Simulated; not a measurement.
# How the conductance of NbC/SiC/NbC changes with thickness, part 5 of 6

Aim: the conductance of NbC/SiC/NbC junctions as the barrier thickens. Both electrodes are NbC rock salt(111); the barrier is SiC zinc blende(111) (whole bilayers). In the first transport cell, after relaxation, the nearest pair of electrode and barrier is Nb–C at 2.18 Å, along the normal, at the lower face and Nb–Si at 3.02 Å, at a slant, at the upper one. All share a net of side 3.14 Å, which strains the lower electrode by -1.3 % and the barrier by +1.4 %, against typed lattice constants near PBE's. The first steps treat the bulk electrodes alone.

PBE DFT, plane waves, PAW files (the session's first sound run).

So far, transmission at the Fermi level (a spin, zone mean): step 4 (T(E) of the junction) 0.155; step 5 (conductance, atomic planes in the barrier 4, gap between the electrodes 7.77 Å) 0.188; step 6 (conductance, 36 atoms) 0.137. Also channels of the lower lead: step 4 1.25; step 6 1.23.

**7. Conductance on a fine mesh, atomic planes in the barrier 8, gap between the electrodes 12.81 Å**

Level of this step: PBE DFT, plane waves, PAW files; ballistic transmission by layer matching between semi-infinite leads.

System of this step: NbC/SiC/NbC. The cell holds 38 atoms: 16 Nb, 18 C and 4 Si. Its edges and angles: a = 3.140 Å, b = 3.140 Å, c = 62.859 Å, α = 90.0°, β = 90.0°, γ = 120.0°. Regions: left electrode, 15 atoms (8 Nb and 7 C); barrier, 8 atoms (4 C and 4 Si); right electrode, 15 atoms (8 Nb and 7 C). Vacuum lies along c.

Barrier layers are added or taken out in the middle, and the relaxed faces stay.

input.yaml

```yaml
crystal:
  lattice:
    - [3.14, 0.0, 0.0]
    - [-1.57, 2.7193197679, 0.0]
    - [0.0, 0.0, 62.8594098857]
  atoms:
    - { symbol: Nb, position: [0.33333333, 0.66666667, 0.11135962] }
    - { symbol: C, position: [0.66666667, 0.33333333, 0.1321008071] }
    - { symbol: Nb, position: [0.0, 0.0, 0.1528419941] }
    - { symbol: C, position: [0.33333333, 0.66666667, 0.1735831812] }
    - { symbol: Nb, position: [0.66666667, 0.33333333, 0.1943243682] }
    - { symbol: C, position: [0.0, 0.0, 0.2150655552] }
    - { symbol: Nb, position: [0.33333333, 0.66666667, 0.2358067423] }
    - { symbol: C, position: [0.66666667, 0.33333333, 0.2565479293] }
    - { symbol: Nb, position: [0.0, 0.0, 0.2772891164] }
    - { symbol: C, position: [0.33333333, 0.66666667, 0.2980303034] }
    - { symbol: Nb, position: [0.66666667, 0.33333333, 0.3187714904] }
    - { symbol: C, position: [0.0, 0.0, 0.3395126775] }
    - { symbol: Nb, position: [0.33333333, 0.66666667, 0.3602538645] }
    - { symbol: C, position: [0.66666667, 0.33333333, 0.3809950516] }
    - { symbol: Nb, position: [0.0, 0.0, 0.3979298784] }
    - { symbol: C, position: [0.0, 0.0, 0.4325834759] }
    - { symbol: Si, position: [0.33333333, 0.66666667, 0.4417455683] }
    - { symbol: C, position: [0.33333333, 0.66666667, 0.4724710076] }
    - { symbol: Si, position: [0.66666667, 0.33333333, 0.4820283532] }
    - { symbol: C, position: [0.66666667, 0.33333333, 0.5124871083] }
    - { symbol: Si, position: [0.0, 0.0, 0.522044454] }
    - { symbol: C, position: [0.0, 0.0, 0.552503209] }
    - { symbol: Si, position: [0.33333333, 0.66666667, 0.5632376187] }
    - { symbol: Nb, position: [0.66666667, 0.33333333, 0.6016457908] }
    - { symbol: C, position: [0.0, 0.0, 0.6190049484] }
    - { symbol: Nb, position: [0.33333333, 0.66666667, 0.6397461355] }
    - { symbol: C, position: [0.66666667, 0.33333333, 0.6604873225] }
    - { symbol: Nb, position: [0.0, 0.0, 0.6812285096] }
    - { symbol: C, position: [0.33333333, 0.66666667, 0.7019696966] }
    - { symbol: Nb, position: [0.66666667, 0.33333333, 0.7227108836] }
    - { symbol: C, position: [0.0, 0.0, 0.7434520707] }
    - { symbol: Nb, position: [0.33333333, 0.66666667, 0.7641932577] }
    - { symbol: C, position: [0.66666667, 0.33333333, 0.7849344448] }
    - { symbol: Nb, position: [0.0, 0.0, 0.8056756318] }
    - { symbol: C, position: [0.33333333, 0.66666667, 0.8264168188] }
    - { symbol: Nb, position: [0.66666667, 0.33333333, 0.8471580059] }
    - { symbol: C, position: [0.0, 0.0, 0.8678991929] }
    - { symbol: Nb, position: [0.33333333, 0.66666667, 0.88864038] }
kpoints:
  mp_grid: { grid: [12, 12, 1] }
scf:
  occupations: { method: fermi_dirac, width: 0.1 }
  max_iter: 150
hamiltonian:
  xc: pbe
output:
  transmission:
    kmesh: [30, 30]
    e_range: [-0.26, 0.27]
    de: 0.0375
    leads: [[6, 8], [30, 32]]
```

On the command line:

```sh
> dft run input.yaml --threads 4 --pin off --max-ram 10240MiB --backend cpu --events-out ev --progress --plain --runs-dir out
```

Numbers of over 12 decimals in the logs are rounded to 6 here.

The log of the run:

```text
[...]
Crystal: 38 atoms, lattice volume = 536.735 Å³
Basis set: ecut = 420 eV, 10375 PW (Γ)
Bands: 186, of which v1, the nominal top of the filled ones, is band 148 counted from 1 (147 counted from 0)
Symmetry: 6 space group operations
[...]
k-points: 19 of 144 (time reversal used)
[...]
channels       : 1.233333e0 a spin
[...]
slowest decay  : 0.2062 /Å at (0.3333, 0.3000)
[...]
filled         : 11.0 meV over the level at which it is neutral
    channels       : 1.233333e0 a spin
[...]
slowest decay  : 0.2066 /Å at (0.3333, 0.3000)
  junction   : crystal 0 to crystal 1, 17.31 to 45.31 Å
    transmission   : 6.976181e-2 a spin
[...]
resistance     : 1.7138e-2 Ω µm² beyond half of each lead's own
[key lines of the parts left out:]
SCF converged after 10 iterations
Free energy (F): -79910.358755 eV
Fermi energy:    12.854775 eV
```

The job ended after 2.7 min (4 threads of Arm Neoverse V2, shared host; peak memory 2.9 GiB).

One spin. Transmission, zone mean against energy, zero at the Fermi level:

```
energy (eV)  transmission, zone mean
     -0.260                   0.0699
     -0.223                   0.0589
     -0.185                   0.0496
     -0.147                   0.0481
     -0.110                   0.0442
     -0.072                   0.0436
     -0.035                   0.0536
      0.003                   0.0698
      0.040                   0.0612
      0.077                   0.0592
      0.115                   0.0835
      0.152                   0.0998
      0.190                   0.0831
      0.228                   0.0878
      0.265                   0.0848
```

G = 5.5e13 S/m² (1/G = 0.0180 Ω µm²), 0.45 times the step before of this kind. The largest error estimate is 86 %, from the leads' potential steps. In the worse lead the potential repeats within 38 meV, which the program flags as too much for a lead, so G carries that doubt.

**8. Conductance, atomic planes in the barrier 10, gap between the electrodes 15.32 Å**

System of this step: NbC/SiC/NbC. The cell holds 40 atoms: 16 Nb, 19 C and 5 Si. Cell: a = 3.140 Å, b = 3.140 Å, c = 65.375 Å, α = 90.0°, β = 90.0°, γ = 120.0°. Regions: left electrode, 15 atoms (8 Nb and 7 C); barrier, 10 atoms (5 C and 5 Si); right electrode, 15 atoms (8 Nb and 7 C). Vacuum lies along c.

Barrier layers are added or taken out in the middle, and the relaxed faces stay.

input.yaml

```yaml
crystal:
  lattice:
    - [3.14, 0.0, 0.0]
    - [-1.57, 2.7193197679, 0.0]
    - [0.0, 0.0, 65.3747983639]
  atoms:
    - { symbol: Nb, position: [0.33333333, 0.66666667, 0.1070749] }
    - { symbol: C, position: [0.66666667, 0.33333333, 0.1270180404] }
    - { symbol: Nb, position: [0.0, 0.0, 0.1469611807] }
    - { symbol: C, position: [0.33333333, 0.66666667, 0.166904321] }
    - { symbol: Nb, position: [0.66666667, 0.33333333, 0.1868474614] }
    - { symbol: C, position: [0.0, 0.0, 0.2067906017] }
    - { symbol: Nb, position: [0.33333333, 0.66666667, 0.226733742] }
    - { symbol: C, position: [0.66666667, 0.33333333, 0.2466768823] }
    - { symbol: Nb, position: [0.0, 0.0, 0.2666200227] }
    - { symbol: C, position: [0.33333333, 0.66666667, 0.286563163] }
    - { symbol: Nb, position: [0.66666667, 0.33333333, 0.3065063033] }
    - { symbol: C, position: [0.0, 0.0, 0.3264494437] }
    - { symbol: Nb, position: [0.33333333, 0.66666667, 0.346392584] }
    - { symbol: C, position: [0.66666667, 0.33333333, 0.3663357243] }
    - { symbol: Nb, position: [0.0, 0.0, 0.3826189595] }
    - { symbol: C, position: [0.0, 0.0, 0.4159392106] }
    - { symbol: Si, position: [0.33333333, 0.66666667, 0.4247487784] }
    - { symbol: C, position: [0.33333333, 0.66666667, 0.4542920126] }
    - { symbol: Si, position: [0.66666667, 0.33333333, 0.4634816258] }
    - { symbol: C, position: [0.66666667, 0.33333333, 0.4927684369] }
    - { symbol: Si, position: [0.0, 0.0, 0.5019580501] }
    - { symbol: C, position: [0.0, 0.0, 0.5312448612] }
    - { symbol: Si, position: [0.33333333, 0.66666667, 0.5404344743] }
    - { symbol: C, position: [0.33333333, 0.66666667, 0.5697212854] }
    - { symbol: Si, position: [0.66666667, 0.33333333, 0.5800426734] }
    - { symbol: Nb, position: [0.0, 0.0, 0.6169730363] }
    - { symbol: C, position: [0.33333333, 0.66666667, 0.6336642757] }
    - { symbol: Nb, position: [0.66666667, 0.33333333, 0.653607416] }
    - { symbol: C, position: [0.0, 0.0, 0.6735505563] }
    - { symbol: Nb, position: [0.33333333, 0.66666667, 0.6934936967] }
    - { symbol: C, position: [0.66666667, 0.33333333, 0.713436837] }
    - { symbol: Nb, position: [0.0, 0.0, 0.7333799773] }
    - { symbol: C, position: [0.33333333, 0.66666667, 0.7533231177] }
    - { symbol: Nb, position: [0.66666667, 0.33333333, 0.773266258] }
    - { symbol: C, position: [0.0, 0.0, 0.7932093983] }
    - { symbol: Nb, position: [0.33333333, 0.66666667, 0.8131525386] }
    - { symbol: C, position: [0.66666667, 0.33333333, 0.833095679] }
    - { symbol: Nb, position: [0.0, 0.0, 0.8530388193] }
    - { symbol: C, position: [0.33333333, 0.66666667, 0.8729819596] }
    - { symbol: Nb, position: [0.66666667, 0.33333333, 0.8929251] }
kpoints:
  mp_grid: { grid: [12, 12, 1] }
scf:
  occupations: { method: fermi_dirac, width: 0.1 }
  max_iter: 150
hamiltonian:
  xc: pbe
output:
  transmission:
    kmesh: [30, 30]
    e_range: [-0.26, 0.27]
    de: 0.0375
    leads: [[6, 8], [32, 34]]
```

The log of the run:

```text
[...]
Crystal: 40 atoms, lattice volume = 558.213 Å³
Basis set: ecut = 420 eV, 10791 PW (Γ)
Bands: 192, of which v1, the nominal top of the filled ones, is band 152 counted from 1 (151 counted from 0)
Symmetry: 6 space group operations
[...]
k-points: 19 of 144 (time reversal used)
[...]
channels       : 1.233333e0 a spin
[...]
slowest decay  : 0.2062 /Å at (0.3333, 0.3000)
[...]
filled         : 11.0 meV over the level at which it is neutral
    channels       : 1.233333e0 a spin
[...]
slowest decay  : 0.2066 /Å at (0.3333, 0.3000)
  junction   : crystal 0 to crystal 1, 17.31 to 47.82 Å
    transmission   : 2.711689e-2 a spin
[...]
resistance     : 4.3379e-2 Ω µm² beyond half of each lead's own
[key lines of the parts left out:]
SCF converged after 10 iterations
Free energy (F): -80797.494660 eV
Fermi energy:    12.729032 eV
```

The job ended after 3 min (4 threads; peak memory 3 GiB; 11 min of CPU time).

One spin. The transmission, zone mean by energy, zero at the Fermi level:

```
energy (eV)  transmission, zone mean
     -0.260                   0.0433
     -0.223                   0.0353
     -0.185                   0.0272
     -0.147                   0.0259
     -0.110                   0.0234
     -0.072                   0.0199
     -0.035                   0.0206
      0.003                   0.0271
      0.040                   0.0282
      0.077                   0.0233
      0.115                   0.0296
      0.152                   0.0441
      0.190                   0.0568
      0.228                   0.0481
      0.265                   0.0655
```

G = 2.3e13 S/m² (1/G = 0.0443 Ω µm²), 0.41 times the step before of this kind. The largest error estimate is 88 %, from the leads' potential steps. In the worse lead the potential repeats within 38 meV, which the program flags as too much for a lead, so G carries that doubt.

**9. Conductance on a fine mesh, atomic planes in the barrier 12, gap between the electrodes 17.84 Å**

System of this step: NbC/SiC/NbC. The cell holds 42 atoms: 16 Nb, 20 C and 6 Si. Its edges and angles: a = 3.140 Å, b = 3.140 Å, c = 67.890 Å, α = 90.0°, β = 90.0°, γ = 120.0°. Regions: left electrode, 15 atoms (8 Nb and 7 C); barrier, 12 atoms (6 C and 6 Si); right electrode, 15 atoms (8 Nb and 7 C). Vacuum lies along c.

Barrier layers are added or taken out in the middle, and the relaxed faces stay.

input.yaml

```yaml
crystal:
  lattice:
    - [3.14, 0.0, 0.0]
    - [-1.57, 2.7193197679, 0.0]
    - [0.0, 0.0, 67.8901868421]
  atoms:
    - { symbol: Nb, position: [0.33333333, 0.66666667, 0.103107685] }
    - { symbol: C, position: [0.66666667, 0.33333333, 0.1223119152] }
    - { symbol: Nb, position: [0.0, 0.0, 0.1415161454] }
    - { symbol: C, position: [0.33333333, 0.66666667, 0.1607203757] }
    - { symbol: Nb, position: [0.66666667, 0.33333333, 0.1799246059] }
    - { symbol: C, position: [0.0, 0.0, 0.1991288361] }
    - { symbol: Nb, position: [0.33333333, 0.66666667, 0.2183330663] }
    - { symbol: C, position: [0.66666667, 0.33333333, 0.2375372965] }
    - { symbol: Nb, position: [0.0, 0.0, 0.2567415268] }
    - { symbol: C, position: [0.33333333, 0.66666667, 0.275945757] }
    - { symbol: Nb, position: [0.66666667, 0.33333333, 0.2951499872] }
    - { symbol: C, position: [0.0, 0.0, 0.3143542174] }
    - { symbol: Nb, position: [0.33333333, 0.66666667, 0.3335584476] }
    - { symbol: C, position: [0.66666667, 0.33333333, 0.3527626779] }
    - { symbol: Nb, position: [0.0, 0.0, 0.3684426055] }
    - { symbol: C, position: [0.0, 0.0, 0.4005283132] }
    - { symbol: Si, position: [0.33333333, 0.66666667, 0.4090114792] }
    - { symbol: C, position: [0.33333333, 0.66666667, 0.4374601118] }
    - { symbol: Si, position: [0.66666667, 0.33333333, 0.446309242] }
    - { symbol: C, position: [0.66666667, 0.33333333, 0.4745109522] }
    - { symbol: Si, position: [0.0, 0.0, 0.4833600825] }
    - { symbol: C, position: [0.0, 0.0, 0.5115617926] }
    - { symbol: Si, position: [0.33333333, 0.66666667, 0.5204109229] }
    - { symbol: C, position: [0.33333333, 0.66666667, 0.548612633] }
    - { symbol: Si, position: [0.66666667, 0.33333333, 0.5574617633] }
    - { symbol: C, position: [0.66666667, 0.33333333, 0.5856634734] }
    - { symbol: Si, position: [0.0, 0.0, 0.5956024453] }
    - { symbol: Nb, position: [0.33333333, 0.66666667, 0.6311645072] }
    - { symbol: C, position: [0.66666667, 0.33333333, 0.6472373221] }
    - { symbol: Nb, position: [0.0, 0.0, 0.6664415524] }
    - { symbol: C, position: [0.33333333, 0.66666667, 0.6856457826] }
    - { symbol: Nb, position: [0.66666667, 0.33333333, 0.7048500128] }
    - { symbol: C, position: [0.0, 0.0, 0.724054243] }
    - { symbol: Nb, position: [0.33333333, 0.66666667, 0.7432584732] }
    - { symbol: C, position: [0.66666667, 0.33333333, 0.7624627035] }
    - { symbol: Nb, position: [0.0, 0.0, 0.7816669337] }
    - { symbol: C, position: [0.33333333, 0.66666667, 0.8008711639] }
    - { symbol: Nb, position: [0.66666667, 0.33333333, 0.8200753941] }
    - { symbol: C, position: [0.0, 0.0, 0.8392796243] }
    - { symbol: Nb, position: [0.33333333, 0.66666667, 0.8584838546] }
    - { symbol: C, position: [0.66666667, 0.33333333, 0.8776880848] }
    - { symbol: Nb, position: [0.0, 0.0, 0.896892315] }
kpoints:
  mp_grid: { grid: [12, 12, 1] }
scf:
  occupations: { method: fermi_dirac, width: 0.1 }
  max_iter: 150
hamiltonian:
  xc: pbe
output:
  transmission:
    kmesh: [30, 30]
    e_range: [-0.26, 0.27]
    de: 0.0375
    leads: [[6, 8], [34, 36]]
```

The log of the run:

```text
[...]
Crystal: 42 atoms, lattice volume = 579.691 Å³
Basis set: ecut = 420 eV, 11243 PW (Γ)
Bands: 198, of which v1, the nominal top of the filled ones, is band 156 counted from 1 (155 counted from 0)
Symmetry: 6 space group operations
[...]
k-points: 19 of 144 (time reversal used)
[...]
channels       : 1.233333e0 a spin
[...]
slowest decay  : 0.2062 /Å at (0.3333, 0.3000)
[...]
filled         : 10.9 meV over the level at which it is neutral
    channels       : 1.233333e0 a spin
[...]
slowest decay  : 0.2066 /Å at (0.3333, 0.3000)
  junction   : crystal 0 to crystal 1, 17.31 to 50.34 Å
    transmission   : 3.865738e-3 a spin
[...]
resistance     : 2.7700e-1 Ω µm² beyond half of each lead's own
[key lines of the parts left out:]
SCF converged after 10 iterations
Free energy (F): -81684.634509 eV
Fermi energy:    12.612654 eV
```

Elapsed: 3.3 min, on 4 threads; peak memory 3.2 GiB.

One spin. The transmission, zone mean by energy, zero at the Fermi level:

```
energy (eV)  transmission, zone mean
     -0.260                   0.0255
     -0.223                   0.0153
     -0.185                  0.00952
     -0.147                  0.00667
     -0.110                  0.00495
     -0.072                  0.00388
     -0.035                  0.00332
      0.003                  0.00387
      0.040                  0.00461
      0.077                  0.00391
      0.115                  0.00483
      0.152                  0.00812
      0.190                   0.0206
      0.228                   0.0175
      0.265                   0.0220
```

G = 3.6e12 S/m² (1/G = 0.278 Ω µm²), 0.16 times the step before of this kind. The largest error estimate is 108 %, from the leads' potential steps. In the worse lead the potential repeats within 38 meV, which the program flags as too much for a lead, so G carries that doubt.

**10. Comparing the runs**

Times are for 4 threads of Arm Neoverse V2, shared host. The series side by side:

```
no.  gap between the electrodes (Å)  junction conductance (S/m²)  resistance-area product beyond the leads (Ω um²)     time  memory (GiB)
  1                            7.77                      1.79e14                                          0.004701  2.2 min           2.5
  2                           10.29                      1.22e14                                          0.007302  2.7 min           2.7
  3                           12.81                      5.54e13                                           0.01714  2.7 min           2.9
  4                           15.32                      2.26e13                                           0.04338    3 min           3.0
  5                           17.84                      3.60e12                                             0.277  3.3 min           3.2
```

The runs together. Table of transmission, zone mean by energy, zero at the Fermi level:

```
energy (eV)   7.77  10.29   12.81   15.32    17.84
     -0.260  0.229  0.168  0.0699  0.0433   0.0255
     -0.223  0.241  0.151  0.0589  0.0353   0.0153
     -0.185  0.257  0.142  0.0496  0.0272  0.00952
     -0.147  0.240  0.125  0.0481  0.0259  0.00667
     -0.110  0.233  0.105  0.0442  0.0234  0.00495
     -0.072  0.244  0.117  0.0436  0.0199  0.00388
     -0.035  0.212  0.150  0.0536  0.0206  0.00332
      0.003  0.188  0.137  0.0698  0.0271  0.00387
      0.040  0.186  0.124  0.0612  0.0282  0.00461
      0.077  0.184  0.132  0.0592  0.0233  0.00391
      0.115  0.168  0.143  0.0835  0.0296  0.00483
      0.152  0.153  0.137  0.0998  0.0441  0.00812
      0.190  0.153  0.153  0.0831  0.0568   0.0206
      0.228  0.143  0.135  0.0878  0.0481   0.0175
      0.265  0.153  0.108  0.0848  0.0655   0.0220
```

**11. Fit against thickness**

This step: Fit of the logarithm of the conductance against the barrier's thickness, from PBE DFT, plane waves, PAW files.

No new run: the logarithm is fitted against the thickness.

Numbers from this step:

```yaml
decay_constant_of_the_conductance: 0.38 Å⁻¹
r_m_s_misfit_of_ln_g: 0.37
```

From the end points alone, β = ln(1.79e+14 / 3.6e+12) / 10.07 Å = 3.90 / 10.07 Å = 0.39 Å⁻¹. One end point carries an error estimate of 108 %; a factor of 2.1 on it would move β by 0.07 Å⁻¹.

(Continued in part 6 of 6.)

[Logs are printed without paths, hosts, clocks, repeated set-up lines and the standing remarks that a program may print on its own settings, such as how far it seeks lower states.]

[Hosts, paths, dates, database ids (printed as entryN), source tags and the programs' standing remarks are cut or masked in the printed files.]
